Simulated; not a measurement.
# Simulated STM of Pt(111)-c(4x2)-Te, fcc site

Aim: Tersoff-Hamann images and vacuum spectra of Pt(111)-c(4x2)-Te, fcc site.

Main program and level: unnamed code; plane-wave DFT, PBE-D3(BJ), built-in PAW, in the first sound run; inputs show where later runs differ.

Report form: the programs' logs are mostly left out.

### Step 1. The starting structure

The cell holds 17 atoms: 16 Pt and 1 Te. Cell: a = 5.544 Å, b = 4.801 Å, c = 26.080 Å, α = 90.0°, β = 90.0°, γ = 90.0°. Vacuum lies along c.

### Step 2. Relaxing the slab

The structure is relaxed first, because levels and dipoles at a surface follow the positions of the outer atoms.

File input.yaml:

```yaml
crystal:
  lattice:
    - [5.5437171645, 0.0, 0.0]
    - [0.0, 4.8009998959, 0.0]
    - [0.0, 0.0, 26.0802367587]
  atoms:
    - { symbol: Pt, position: [0.0, 0.0, 0.3259172867] }
    - { symbol: Pt, position: [0.25, 0.5, 0.3259172867] }
    - { symbol: Pt, position: [0.5, 0.0, 0.3259172867] }
    - { symbol: Pt, position: [0.75, 0.5, 0.3259172867] }
    - { symbol: Pt, position: [0.0, 0.66666667, 0.4126961406] }
    - { symbol: Pt, position: [0.25, 0.16666667, 0.4126961406] }
    - { symbol: Pt, position: [0.5, 0.66666667, 0.4126961406] }
    - { symbol: Pt, position: [0.75, 0.16666667, 0.4126961406] }
    - { symbol: Pt, position: [0.0, 0.33333333, 0.4994749945] }
    - { symbol: Pt, position: [0.25, 0.83333333, 0.4994749945] }
    - { symbol: Pt, position: [0.5, 0.33333333, 0.4994749945] }
    - { symbol: Pt, position: [0.75, 0.83333333, 0.4994749945] }
    - { symbol: Pt, position: [0.0, 0.0, 0.5862538483] }
    - { symbol: Pt, position: [0.25, 0.5, 0.5862538483] }
    - { symbol: Pt, position: [0.5, 0.0, 0.5862538483] }
    - { symbol: Pt, position: [0.75, 0.5, 0.5862538483] }
    - { symbol: Te, position: [0.25, 0.1666666667, 0.6740827133] }
kpoints:
  mp_grid: { grid: [5, 6, 1] }
hamiltonian:
  xc: pbe
  dispersion: d3bj
scf:
  occupations: { method: fermi_dirac, width: 0.1 }
  convergence: { dr2_threshold: 1.0e-08 }
efield:
  axis: 3
  dipole_correction: true
  ramp_position: 0.97
  ramp_width: 0.06
relax:
  f_tol: 0.015
  max_steps: 90
  constraints: [{ sites: [0, 1, 2, 3, 4, 5, 6, 7] }]
output:
  write_potential: true
  write_density: true
  volumetric_format: npy
```

Run with:

```sh
$ dft run input.yaml --threads 8 --pin off --max-ram 12288MiB --backend cpu --events-out ev --progress --plain --runs-dir out
```

Run time: 4.8 min. Hardware: 8 threads of Arm Neoverse N1, shared host; peak memory 4.9 GiB.

Step by step:

| step | energy less that of the first step (eV) | largest force component (eV/Å) |
| --- | --- | --- |
| 1 | 0.0000 | 2.3365 |
| 2 | -0.4761 | 0.4635 |
| 3 | -0.5016 | 0.3020 |
| 4 | -0.4973 | 0.1103 |
| 5 | -0.5077 | 0.0250 |
| 6 | -0.5079 | 0.0029 |

Relaxation step 4 was tried and not accepted.

The run keeps the 2 symmetry operations that it works with, so distortions that break them were not tested.

The atoms that moved most (Å):

| atom | dx | dy | dz | length |
| --- | --- | --- | --- | --- |
| Te17 | 0.000 | 0.021 | -0.241 | 0.242 |
| Pt15 | 0.060 | -0.053 | 0.099 | 0.127 |
| Pt13 | -0.060 | -0.053 | 0.099 | 0.127 |
| Pt14 | 0.000 | 0.038 | 0.054 | 0.066 |
| Pt16 | 0.000 | -0.037 | 0.043 | 0.057 |
| Pt12 | 0.000 | 0.017 | 0.039 | 0.043 |
| Pt10 | 0.000 | -0.026 | 0.022 | 0.034 |
| Pt9 | 0.000 | -0.008 | 0.004 | 0.009 |

This step gave:

```yaml
energy_at_zero_smearing: -207355.0365 eV
work_function_upper_face: 4.220 eV
work_function_lower_face: 5.676 eV
dipole_along_the_normal: 0.2141 e·Å
step_between_the_vacuum_levels: -1.456 eV
```

The relaxation took 6 steps and lowered the energy by 0.51 eV; the largest force on the free atoms ends at 0.0029 eV/Å.

The work function of the upper face is 4.22 eV.

### Step 3. Images and spectra

This step: plane-wave DFT, PBE-D3(BJ), built-in PAW; Tersoff-Hamann images.

In the Tersoff-Hamann model the current follows the density of the states between the Fermi level and the bias, at the tip's place. That density is a faint tail, so the mesh is dense, empty bands are added and converged tightly, and narrow windows give the spectrum.

File input.yaml:

```yaml
crystal:
  lattice:
    - [5.5437171645, 0.0, 0.0]
    - [0.0, 4.8009998959, 0.0]
    - [0.0, 0.0, 26.0802367587]
  atoms:
    - { symbol: Pt, position: [0.0, 0.0, 0.3259172867] }
    - { symbol: Pt, position: [0.25, 0.5, 0.3259172867] }
    - { symbol: Pt, position: [0.5, 0.0, 0.3259172867] }
    - { symbol: Pt, position: [0.75, 0.5, 0.3259172867] }
    - { symbol: Pt, position: [0.0, 0.66666667, 0.4126961406] }
    - { symbol: Pt, position: [0.25, 0.16666667, 0.4126961406] }
    - { symbol: Pt, position: [0.5, 0.66666667, 0.4126961406] }
    - { symbol: Pt, position: [0.75, 0.16666667, 0.4126961406] }
    - { symbol: Pt, position: [7.21527e-05, 0.3315984658, 0.4996164583] }
    - { symbol: Pt, position: [0.25, 0.8278880738, 0.5003285585] }
    - { symbol: Pt, position: [0.4999278473, 0.3315984658, 0.4996164583] }
    - { symbol: Pt, position: [0.75, 0.8368328508, 0.5009808163] }
    - { symbol: Pt, position: [-0.0108193074, -0.0110276724, 0.5900496195] }
    - { symbol: Pt, position: [0.25, 0.5079695873, 0.5883148777] }
    - { symbol: Pt, position: [0.5108193074, -0.0110276724, 0.5900496195] }
    - { symbol: Pt, position: [0.75, 0.4922139154, 0.5879097574] }
    - { symbol: Te, position: [0.25, 0.1710087715, 0.6648399586] }
kpoints:
  mp_grid: { grid: [12, 12, 1] }
hamiltonian:
  xc: pbe
  dispersion: d3bj
scf:
  occupations: { method: fermi_dirac, width: 0.05 }
  convergence: { dr2_threshold: 1.0e-09 }
  n_extra_bands: 33
efield:
  axis: 3
  dipole_correction: true
  ramp_position: 0.97
  ramp_width: 0.06
output:
  band_densities:
    - { e_range: [-0.05, 0] }
    - { e_range: [-0.4, 0] }
    - { e_range: [-1.2, 0] }
    - { e_range: [0, 0.05] }
    - { e_range: [0, 0.4] }
    - { e_range: [0, 1.2] }
    - { e_range: [-2.0, -1.8] }
    - { e_range: [-1.8, -1.6] }
    - { e_range: [-1.6, -1.4] }
    - { e_range: [-1.4, -1.2] }
    - { e_range: [-1.2, -1.0] }
    - { e_range: [-1.0, -0.8] }
    - { e_range: [-0.8, -0.6] }
    - { e_range: [-0.6, -0.4] }
    - { e_range: [-0.4, -0.2] }
    - { e_range: [-0.2, 0.0] }
    - { e_range: [0.0, 0.2] }
    - { e_range: [0.2, 0.4] }
    - { e_range: [0.4, 0.6] }
    - { e_range: [0.6, 0.8] }
    - { e_range: [0.8, 1.0] }
    - { e_range: [1.0, 1.2] }
    - { e_range: [1.2, 1.4] }
    - { e_range: [1.4, 1.6] }
    - { e_range: [1.6, 1.8] }
    - { e_range: [1.8, 2.0] }
  band_residual_tolerance: 0.0001
  dos: { projected: true, e_range: [-5, 4] }
  write_potential: true
  write_density: true
  volumetric_format: npy
```

Wall time 5.9 min (8 threads); peak memory 8.7 GiB; 46 min of CPU time.

Numbers from this step:

```
energy at zero smearing        : -207355.0589 eV
work function, upper face      : 4.207 eV
work function, lower face      : 5.716 eV
dipole along the normal        : 0.2219 e·Å
decay constant at -0.05 V      : 1.210 Å⁻¹
decay constant at -0.4 V       : 1.213 Å⁻¹
decay constant at -1.2 V       : 1.231 Å⁻¹
decay constant at +0.05 V      : 1.167 Å⁻¹
decay constant at +0.4 V       : 1.137 Å⁻¹
decay constant at +1.2 V       : 1.084 Å⁻¹
step between the vacuum levels : -1.508 eV
```

Tip height over the top atom over a1 and a2. Constant current at the density 8.549e-07 e/Å^3, sample bias +0.05 V.

Ten even steps from '0' (3.57 Å) to '9' (4.27 Å):
```
67778887776543333345
56677777665433222334
45566666554322111223
34455555443221000122
23444444432210000012
23344444332210000012
33444444433210000012
34455555443321111123
45566666554432212234
56677777665543222345
67788888776554333455
77889998877654444456
78899999887765444567
88999999988765545567
88999999988765545567
88999999988765444567
78899999887665444566
77888888877654434456
```
Columns: a1 from 0 to 0.95; rows upwards: a2 from 0 to 0.944.

Tip height over the top atom over a1 and a2. Constant current at the density 8.753e-06 e/Å^3, sample bias -0.05 V.

Ten even steps from '0' (1.58 Å) to '9' (2.78 Å):
```
88999999988765444567
78889998887654323456
67788888776543212345
56677777665431000134
45667776654320000023
45566666554211000112
45566666554321111123
55666666655432222234
66777777766543333345
77777777777655444556
78888888887765545567
88888888888876555678
99999999999877666778
99999999999887666788
99999999999887666788
99999999999887666788
99999999999877656778
89999999998876555678
```
Columns: a1 from 0 to 0.95; rows upwards: a2 from 0 to 0.944.

Tip height over the top atom over a1 and a2. Constant current at the density 2.428e-06 e/Å^3, sample bias -0.4 V.

Values in Å, 12 rows by 16 columns, each cell a mean:
```
4.02 4.09 4.15 4.18 4.19 4.18 4.14 4.08 3.99 3.90 3.79 3.71 3.68 3.72 3.81 3.91
3.96 4.04 4.09 4.12 4.14 4.12 4.08 4.02 3.93 3.83 3.73 3.65 3.62 3.66 3.75 3.85
3.89 3.96 4.02 4.05 4.06 4.05 4.01 3.95 3.86 3.76 3.66 3.59 3.56 3.60 3.68 3.78
3.85 3.93 3.98 4.02 4.03 4.01 3.97 3.92 3.82 3.73 3.64 3.56 3.54 3.58 3.65 3.75
3.87 3.94 3.99 4.02 4.03 4.02 3.98 3.93 3.84 3.75 3.66 3.59 3.56 3.60 3.67 3.76
3.91 3.98 4.03 4.06 4.07 4.06 4.02 3.97 3.88 3.80 3.71 3.64 3.61 3.65 3.72 3.81
3.98 4.05 4.10 4.13 4.14 4.13 4.09 4.04 3.96 3.87 3.79 3.71 3.69 3.72 3.80 3.89
4.04 4.10 4.15 4.18 4.19 4.18 4.15 4.09 4.01 3.93 3.84 3.77 3.74 3.78 3.85 3.94
4.09 4.15 4.20 4.23 4.24 4.22 4.19 4.14 4.06 3.97 3.88 3.81 3.78 3.82 3.90 3.99
4.11 4.17 4.22 4.25 4.26 4.24 4.21 4.16 4.08 3.99 3.90 3.82 3.79 3.83 3.91 4.01
4.10 4.17 4.22 4.25 4.26 4.25 4.21 4.16 4.08 3.98 3.89 3.81 3.78 3.82 3.90 4.00
4.08 4.15 4.20 4.23 4.24 4.23 4.19 4.14 4.05 3.96 3.86 3.77 3.74 3.79 3.87 3.97
```
Columns: a1 from 0 to 0.95; rows upwards: a2 from 0 to 0.944.

Tip height over the top atom over a1 and a2. Constant current at the density 5.401e-06 e/Å^3, sample bias -1.2 V.

Ten even steps from '0' (3.46 Å) to '9' (4.29 Å):
```
67888888876543222345
56788888765432111234
56677777665432101234
45667776654321000123
45566666554321000123
44566666544311000113
45566666554321000123
45666766654321000123
56677777665432111234
56778887765432212234
67888888876543222345
77889998877654323456
78899999887654333456
78999999987654333456
78999999987654333456
78999999987654333456
78899999887654333456
77899999877643323346
```
Columns: a1 from 0 to 0.95; rows upwards: a2 from 0 to 0.944.

Density over a1 and a2. Constant height 4 Å over the top atom, sample bias +0.05 V.

Values in units of 1e-6 e/Å³, 12 rows by 16 columns, each cell a mean:
```
0.9 1.0 1.1 1.1 1.2 1.1 1.1 1.0 0.8 0.7 0.6 0.5 0.5 0.6 0.6 0.7
0.7 0.8 0.9 0.9 0.9 0.9 0.9 0.8 0.7 0.6 0.5 0.5 0.5 0.5 0.5 0.6
0.6 0.6 0.7 0.7 0.7 0.7 0.7 0.6 0.6 0.5 0.4 0.4 0.4 0.4 0.4 0.5
0.5 0.6 0.6 0.7 0.7 0.7 0.6 0.6 0.5 0.5 0.4 0.4 0.4 0.4 0.4 0.5
0.6 0.6 0.7 0.7 0.7 0.7 0.7 0.6 0.6 0.5 0.4 0.4 0.4 0.4 0.5 0.5
0.7 0.8 0.8 0.9 0.9 0.8 0.8 0.7 0.7 0.6 0.5 0.5 0.4 0.5 0.5 0.6
0.9 1.0 1.1 1.1 1.1 1.1 1.0 1.0 0.8 0.7 0.6 0.6 0.5 0.6 0.6 0.7
1.0 1.2 1.3 1.4 1.4 1.3 1.3 1.1 1.0 0.8 0.7 0.6 0.6 0.7 0.7 0.9
1.2 1.4 1.5 1.6 1.6 1.6 1.5 1.3 1.1 1.0 0.8 0.7 0.7 0.7 0.8 1.0
1.2 1.4 1.6 1.7 1.7 1.6 1.5 1.4 1.2 1.0 0.8 0.7 0.7 0.8 0.9 1.0
1.2 1.4 1.5 1.6 1.6 1.6 1.5 1.3 1.1 1.0 0.8 0.7 0.7 0.7 0.8 1.0
1.1 1.2 1.3 1.4 1.4 1.4 1.3 1.2 1.0 0.9 0.7 0.7 0.6 0.7 0.8 0.9
```
Columns: a1 from 0 to 0.95; rows upwards: a2 from 0 to 0.944.

The local density of states 4 A over the top atom by energy, zero at the Fermi level; values in e/(Å³ eV):

| energy (eV) | mean over the cell | over Te (atom 17) | over Pt (atom 13) |
| --- | --- | --- | --- |
| -1.90 | 3.2e-6 | 8.0e-6 | 3.5e-6 |
| -1.70 | 3.6e-6 | 9.9e-6 | 4.0e-6 |
| -1.50 | 4.0e-6 | 1.2e-5 | 4.8e-6 |
| -1.30 | 2.9e-6 | 8.7e-6 | 3.1e-6 |
| -1.10 | 3.2e-6 | 8.5e-6 | 3.6e-6 |
| -0.90 | 4.3e-6 | 1.1e-5 | 5.2e-6 |
| -0.70 | 3.9e-6 | 8.1e-6 | 4.3e-6 |
| -0.50 | 3.5e-6 | 7.5e-6 | 3.7e-6 |
| -0.30 | 5.8e-6 | 1.3e-5 | 6.7e-6 |
| -0.10 | 6.4e-6 | 1.1e-5 | 7.2e-6 |
| -0.03 | 4.7e-6 | 6.3e-6 | 6.0e-6 |
| 0.03 | 1.7e-5 | 3.4e-5 | 2.0e-5 |
| 0.10 | 9.7e-6 | 1.8e-5 | 1.1e-5 |
| 0.30 | 1.5e-5 | 2.5e-5 | 1.6e-5 |
| 0.50 | 2.2e-5 | 3.8e-5 | 2.5e-5 |
| 0.70 | 2.9e-5 | 6.5e-5 | 3.1e-5 |
| 0.90 | 1.6e-5 | 3.4e-5 | 1.9e-5 |
| 1.10 | 8.8e-6 | 1.7e-5 | 1.1e-5 |
| 1.30 | 1.6e-5 | 2.9e-5 | 1.9e-5 |
| 1.50 | 5.8e-5 | 1.3e-4 | 6.5e-5 |
| 1.70 | 5.3e-5 | 1.0e-4 | 5.9e-5 |
| 1.90 | 4.0e-5 | 6.0e-5 | 4.2e-5 |

States from -0.4 to 0 eV. Planar mean of the window's density against height over the top atom:

| height over the top atom (Å) | planar mean of the window's density (e/Å³) |
| --- | --- |
| 1.50 | 9.4e-4 |
| 1.75 | 5.3e-4 |
| 2.00 | 3.0e-4 |
| 2.25 | 1.7e-4 |
| 2.50 | 9.1e-5 |
| 2.75 | 5.0e-5 |
| 3.00 | 2.7e-5 |
| 3.25 | 1.5e-5 |
| 3.50 | 8.2e-6 |
| 3.75 | 4.5e-6 |
| 4.00 | 2.4e-6 |
| 4.25 | 1.3e-6 |
| 4.50 | 7.2e-7 |
| 4.75 | 3.9e-7 |
| 5.00 | 2.2e-7 |
| 5.25 | 1.2e-7 |
| 5.50 | 6.5e-8 |
| 5.75 | 3.6e-8 |
| 6.00 | 2.0e-8 |
| 6.25 | 1.1e-8 |
| 6.50 | 6.1e-9 |
| 6.75 | 3.4e-9 |
| 7.00 | 1.9e-9 |

Projected DOS per atom over height of the atomic layer and energy from the Fermi level. Layers: Pt4 Pt4 Pt4 Pt4 Te from below.

Ten even steps from '0' (0.15 states/eV) to '9' (2.39 states/eV), each cell a mean:
```
00000
00000
00000
00000
00000
00001
00001
00001
21125
67642
77641
64441
74460
74561
63552
64461
84452
98771
77672
46673
45664
34452
```
Columns: height of the atomic layer (Å) from 8.5 to 17.3 (not evenly spaced); rows upwards: energy from the Fermi level (eV) from -4.97 to 3.92.

Band density in the cb plane at fractional x = 0.250, with atoms of Pt and Te within 0.2 Å of it.

Ten steps, logarithmic in the rise over the least value, from '0' (0.00 × 1e-2 Å⁻³) to '9' (3.34 × 1e-2 Å⁻³), each cell a mean:
```
22101345422699763011100123321000000000000000
11100111125799974100000112211000000000000000
22100111025899863111110011100000000000000000
65410111114689842245432100000000000000000000
98740121102367642467653110000000000000000000
99851121100134323568764211100000000000000000
99851111100011113678753122110000000000000000
99741354310111112567741223211000000000000000
77523787631122111246531233221000000000000000
33215899852121110122211122221000000000000000
11026899863111110000001122211000000000000000
22126899852133210011001122221100000000000000
22114688741477431011101223321100000000000000
```
Columns run along c (16.0 Å, from fractional 0.32 to 0.93 of the cell), rows up along b (4.8 Å). Atoms in or near the plane, at fractional coordinates: Pt at (0.33, 0.50), Pt at (0.41, 0.17), Pt at (0.50, 0.83), Pt at (0.59, 0.51), Te at (0.66, 0.17).

Band density in the cb plane at fractional x = 0.250, with atoms of Pt and Te within 0.2 Å of it.

Values in Å⁻³, 7 rows by 16 columns, each cell a mean:
```
0.01 0.00 0.02 0.02 0.18 0.15 0.01 0.00 0.01 0.01 0.00 0.00 0.00 0.00 0.00 0.00
0.01 0.00 0.00 0.03 0.24 0.14 0.01 0.01 0.00 0.00 0.00 0.00 0.00 0.00 0.00 0.00
0.18 0.02 0.01 0.00 0.04 0.03 0.05 0.10 0.01 0.00 0.00 0.00 0.00 0.00 0.00 0.00
0.39 0.06 0.01 0.00 0.00 0.00 0.07 0.10 0.01 0.01 0.00 0.00 0.00 0.00 0.00 0.00
0.11 0.03 0.12 0.02 0.01 0.00 0.03 0.05 0.01 0.01 0.00 0.00 0.00 0.00 0.00 0.00
0.01 0.07 0.29 0.07 0.00 0.00 0.00 0.00 0.01 0.01 0.01 0.00 0.00 0.00 0.00 0.00
0.01 0.04 0.21 0.06 0.03 0.02 0.00 0.00 0.01 0.01 0.01 0.00 0.00 0.00 0.00 0.00
```
Columns run along c (16.0 Å, from fractional 0.32 to 0.93 of the cell), rows up along b (4.8 Å). Atoms in or near the plane, at fractional coordinates: Pt at (0.33, 0.50), Pt at (0.41, 0.17), Pt at (0.50, 0.83), Pt at (0.59, 0.51), Te at (0.66, 0.17).

Band density in the cb plane at fractional x = 0.250, with atoms of Pt and Te within 0.2 Å of it.

Ten steps, logarithmic in the rise over the least value, from '0' (0.00 × 1e-1 Å⁻³) to '9' (9.41 × 1e-1 Å⁻³), each cell a mean:
```
22112444323688763122111233321000000000000000
22101121115888874111110112210000000000000000
22100111125888874222221111100000000000000000
55421222114788753345542110000000000000000000
88741122112456533468764210000000000000000000
99862122101222223568874211100000000000000000
99962111100111113788763222210000000000000000
88752344311122212688742333321000000000000000
76524677641122211456632333322100000000000000
33226889852122210123322222222100000000000000
11136899852111110011112122222100000000000000
22136899862123210111112222232100000000000000
22124777742456531122212233332100000000000000
```
Columns run along c (16.0 Å, from fractional 0.32 to 0.93 of the cell), rows up along b (4.8 Å). Atoms in or near the plane, at fractional coordinates: Pt at (0.33, 0.50), Pt at (0.41, 0.17), Pt at (0.50, 0.83), Pt at (0.59, 0.51), Te at (0.66, 0.17).

By hand: a state at energy E under a flat barrier decays with κ = 0.512 √(barrier in eV) Å⁻¹. For the window at +0.05 V the mean barrier is 4.21 − (+0.03) = 4.18 eV, so κ = 1.05 Å⁻¹ for states at the zone centre; the fit gives 1.17 Å⁻¹. It is larger, as for states with momentum along the surface, which decay faster.

Over the biases and setpoints the corrugation runs from 0.47 to 1.2 Å.

### Step 4. A changed input

A run with a changed input: it repeats the earlier run that gave the images with kpoints.mp_grid.grid from [12, 12, 1] to [3, 3, 1]; its output block differs too.

input.yaml, the sections that differ from step 3:

```yaml
kpoints:
  mp_grid: { grid: [3, 3, 1] }
output:
  band_densities: [{ e_range: [-0.4, 0] }, { e_range: [0, 0.4] }]
  write_potential: true
  write_density: true
  volumetric_format: npy
# crystal, hamiltonian, scf, efield: as in step 3
```

It took 27 s on 8 threads; peak memory 2.4 GiB; 3.5 min of CPU time.

| quantity | this run | earlier run | difference |
| --- | --- | --- | --- |
| work function, upper face (eV) | 4.221 | 4.207 | 0.014 |
| work function, lower face (eV) | 5.672 | 5.716 | -0.043 |
| dipole along the normal (e·Å) | 0.2135 | 0.2219 | -0.0084 |
| decay constant at -0.4 V (Å⁻¹) | 1.231 | 1.213 | 0.018 |
| decay constant at +0.4 V (Å⁻¹) | 1.130 | 1.137 | -0.0076 |

What moves beyond 0.01 in its unit (for the dipole 0.5 % and 5e-5 e·Å): dipole along the normal (-0.00838 e·Å), work function, lower face (-0.0433 eV), decay constant at -0.4 V (+0.0182 Å⁻¹) and work function, upper face (+0.0136 eV).

The change shows in the results, which are not taken further.

### Step 5. A changed input

An input spoilt on purpose, to show how the run answers: it repeats the earlier run that gave the images with efield.amplitude to 3.0, and scf.max_iter set to 75; its output block differs too.

input.yaml: that of step 4 with these lines changed.

```diff
@@ -24,3 +24,3 @@
 kpoints:
-  mp_grid: { grid: [3, 3, 1] }
+  mp_grid: { grid: [12, 12, 1] }
 hamiltonian:
@@ -32,2 +32,3 @@
   n_extra_bands: 33
+  max_iter: 75
 efield:
@@ -37,2 +38,3 @@
   ramp_width: 0.06
+  amplitude: 3.0
 output:
```

Wall time 7.6 min (8 threads); peak memory 8.8 GiB.

| quantity | this run | earlier run | difference |
| --- | --- | --- | --- |
| dipole along the normal (e·Å) | 5.216 | 0.2219 | 5.0 |
| decay constant at -0.4 V (Å⁻¹) | 2.113 | 1.213 | 0.90 |
| decay constant at +0.4 V (Å⁻¹) | 2.086 | 1.137 | 0.95 |

The applied field differs between the two, so the dipoles differ in any case.

Besides the dipole, what moves beyond 0.01 in its unit (for the dipole 0.5 % and 5e-5 e·Å): decay constant at +0.4 V (+0.949 Å⁻¹) and decay constant at -0.4 V (+0.9 Å⁻¹).

In so strong a field the program warns of density in the ramp of the sawtooth; these numbers are not the system's.

### Step 6. What came out

| Item | Value |
| --- | --- |
| work function | 4.21 eV |
| filled states, sample bias -0.05 V, setpoint the mean density at 2.5 Å | corrugation 1.2 Å, highest 0.8 Å off the nearest upper atom (Te) |
| filled states, sample bias -0.05 V, setpoint the mean density at 4 Å | corrugation 0.47 Å, highest 0.8 Å off the nearest upper atom (Te) |
| filled states, sample bias -0.4 V, setpoint the mean density at 4 Å | corrugation 0.73 Å, highest over Te |
| filled states, sample bias -1.2 V, setpoint the mean density at 4 Å | corrugation 0.83 Å, highest over Te |
| empty states, sample bias +0.05 V, setpoint the mean density at 4 Å | corrugation 0.70 Å, highest over Te |
| empty states, sample bias +0.4 V, setpoint the mean density at 4 Å | corrugation 0.70 Å, highest over Te |
| empty states, sample bias +1.2 V, setpoint the mean density at 4 Å | corrugation 0.91 Å, highest over Te |

**Reading.** The bright spots lie over a point to the side of Te or, by bias and height, over Te in the filled states and over Te in the empty states, with corrugations from 0.47 to 1.2 Å. Between 3 and 5 Å the density falls as exp(−2κz) with κ from 1.08 to 1.23 Å⁻¹, so the current drops by a factor of 8.7 to 12 per ångström. Windows of 0.1 eV or less hold few states of the mesh, so their images are sensitive to sampling. The Tersoff-Hamann model takes an s-wave tip and leaves out forces between tip and sample. Images nearer than 3 Å are at the edge of what it can describe. The in-plane cell was held at the value typed in, not relaxed. Spin-orbit coupling is left out, which matters for the bands of elements this heavy.

[Logs are printed without paths, hosts, clocks, repeated set-up lines and the standing remarks that a program may print on its own settings, such as how far it seeks lower states.]

[Hosts, paths, dates, database ids (printed as entryN), source tags and the programs' standing remarks are cut or masked in the printed files.]
